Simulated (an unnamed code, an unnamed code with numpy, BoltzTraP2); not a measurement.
## Ba2SO (invented, alpha-NaFeO2 type): Seebeck coefficient, 600 K against p-type doping, fitted and tested on a withheld row

System: Ba2SO (invented, alpha-NaFeO2 type), 1 O, 1 S and 2 Ba in the cell, space group R-3m. Cell as run: a = 7.400, b = 7.400, c = 7.400 Å, angles 33.1, 33.1, 33.1°, 4 atoms. From the study “Band extrema and thermoelectric coefficients of Ba2SO (invented, alpha-NaFeO2 type)”.

Method: DFT PBE, scalar-relativistic, plane waves, PAW (unnamed code). Settings shared by all rows: cutoff 420 eV. At 300 K and 1e18 cm⁻³ the holes give a Lorenz number of 2.43e-8 V²/K², against 1.86e-8 for one parabolic band: non-parabolic or further bands raise it, and so does an edge that the interpolation resolves poorly, so the value is rough. Semilocal functionals usually give gaps that are too small, and light masses that are too light along with them. Spin–orbit coupling is left out, which can shift and split bands of the heavier elements. The structure was built on a prototype and is not known to exist; its stability against other structures was not tested.

Boltzmann transport in rigid bands with a constant relaxation time, without phonon drag. Mean of the diagonal.

Results; the value marked ? is withheld:

```
p-type doping (cm⁻³)  Seebeck coefficient, 600 K (μV/K)
            1.000e17                              991.1
            1.000e18                              792.7
            3.000e18                                  ?
            1.000e19                              594.6
            3.000e19                              500.6
            1.000e20                              399.0
            3.000e20                              309.8
            1.000e21                              220.0
```

What Seebeck coefficient, 600 K should the row at p-type doping = 3.000e18 cm⁻³ hold? Fit a suitable law to the other rows.

**Law.** For a non-degenerate semiconductor the Seebeck coefficient moves by (k/e) ln 10 = 198 μV/K for each decade of carriers, a straight line in log10 n. Only rows with |S| over 200 μV/K (a picked bound, near the onset of degeneracy) and past any maximum of |S| are used. In symbols, S = c0 + c1 log10 n, with Seebeck coefficient, 600 K in μV/K.

**Fit.** Least squares on 7 rows: the means are 19.2791 for log10 n and 543.971 for the value; the sums about the means are Sxx = 11.8636 and Sxy = -2302.46. So c1 = Sxy/Sxx = -194.077 and c0 = 543.971 − c1 × 19.2791 = 4285.62.

```
p-type doping (cm⁻³)  log10 n  computed     fit  computed − fit
            1.000e17       17     991.1  986.31            4.79
            1.000e18       18     792.7  792.23            0.47
            1.000e19       19     594.6  598.16           -3.56
            3.000e19   19.477     500.6  505.58           -4.98
            1.000e20       20     399.0  404.08           -5.08
            3.000e20   20.477     309.8  311.51           -1.71
            1.000e21       21     220.0  210.00           10.00
```

The slope is -194 μV/K a decade, 98 % of the non-degenerate 198.

**Prediction.** At p-type doping = 3.000e18 cm⁻³, log10 n = 18.477, so the law predicts 699.66 μV/K. The computed value is 698.1 μV/K, 1.56 below the prediction (0.2 % of it). The row lies between fitted rows, so this is an interpolation. The miss is smaller than the rms residual of the fit, 5.20.

Measured cost of this study's runs, whether or not they are used above (unnamed code, PBE, Ba2SO, 4 atoms, cutoff 420 eV), all on 2 threads of AMD EPYC 9R45 (Zen 5), shared host:

| run | k-mesh | dense mesh | runs | wall time |
| --- | --- | --- | --- | --- |
| SCF | 6×6×6 | – | 1 | 0.78 s |
| cell relaxation | 6×6×6 | – | 1 | 3.1 s |
| cell relaxation | 9×9×9 | – | 2 | 7.2 to 8.3 s each |
| SCF, dense-mesh levels and bands, from a saved state | 9×9×9 | 18×18×18 | 1 | 9.5 s |
| SCF and states at listed k-points, from a saved state | 9×9×9 | – | 1 | 4.3 s |

[Launcher and loader lines and one remark on files are left out of these logs.]

[Logs are printed without paths, hosts, clocks, repeated set-up lines and the standing remarks that a program may print on its own settings, such as how far it seeks lower states.]

[Hosts, paths, dates, database ids (printed as entryN), source tags and the programs' standing remarks are cut or masked in the printed files.]
